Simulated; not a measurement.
## TiSeS monolayer, Janus: energy less the reference against strain, fitted and tested on a withheld row

System: TiSeS monolayer, Janus, 1 Ti, 1 S and 1 Se in the cell. From the study “TiSeS monolayer, Janus under biaxial strain in the plane of the sheet”.

Method: DFT PBEsol, scalar-relativistic, plane waves, PAW; PAW set soft_1. Settings shared by all rows: cutoff 420 eV. The starting cell was built on a prototype and not taken from a measurement. The PAW files were made for PBE; the program adapts parts of them to the functional of the run, but their partial waves stay those of PBE, an approximation that was not tested in this session. Only the zone centre was solved, so an instability at another wavevector cannot show here.

Energies are extrapolated to zero smearing, and E0 is that at rest; the cell is clamped and the atoms are relaxed; all runs use 15×15×1 k points and Methfessel-Paxton smearing of 0.2 eV.

Computed values, one withheld:

```csv
strain (%),energy less the reference (meV/atom)
-3,16.32
-2,7.06
-1,1.71
0,0.00
1,1.64
2,?
3,14.70
4,26.12
5,40.46
```

Q: What energy less the reference should the row at strain = 2 % hold? Fit a suitable law to the other rows.

**Law.** Counted from rest, the energy starts with the square of the strain, and a cubic term holds the first anharmonic part. In symbols, E = c2 x² + c3 x³, x in %, with energy less the reference in meV/atom.

**Fit.** Least squares on 7 rows gives c2 = 1.7311 and c3 = -0.023449.

```csv
strain (%),computed,fit,computed − fit
-3,16.32,16.213,0.107
-2,7.06,7.112,-0.052
-1,1.71,1.755,-0.045
1,1.64,1.708,-0.068
3,14.70,14.947,-0.247
4,26.12,26.197,-0.077
5,40.46,40.346,0.114
```

The cubic term is negative, so stretching costs less than compression of the same size.

**Prediction.** At strain = 2 % the law predicts 6.737 meV/atom. The computed value is 6.53 meV/atom, 0.207 below the prediction. The row lies between fitted rows, so this is an interpolation. The miss is 1.7 times the rms residual of the fit, 0.120.

Measured cost of this study's runs, whether or not they are used above (PBEsol, TiSeS, 3 atoms, cutoff 420 eV), all on 8 threads of Intel Xeon Platinum 8581C at 2.10GHz (Emerald Rapids), shared host:

| run | k-mesh | runs | wall time |
| --- | --- | --- | --- |
| cell relaxation | 6×6×1 | 1 | 5.2 s |
| cell relaxation | 15×15×1 | 2 | 8.9 to 11 s each |
| DFPT phonons | 15×15×1 | 9 | 34 to 46 s each |
| relaxation of atoms | 15×15×1 | 8 | 8.9 to 11 s each |

[Logs are printed without paths, hosts, clocks, repeated set-up lines and the standing remarks that a program may print on its own settings, such as how far it seeks lower states.]

[Hosts, paths, dates, database ids (printed as entryN), source tags and the programs' standing remarks are cut or masked in the printed files.]
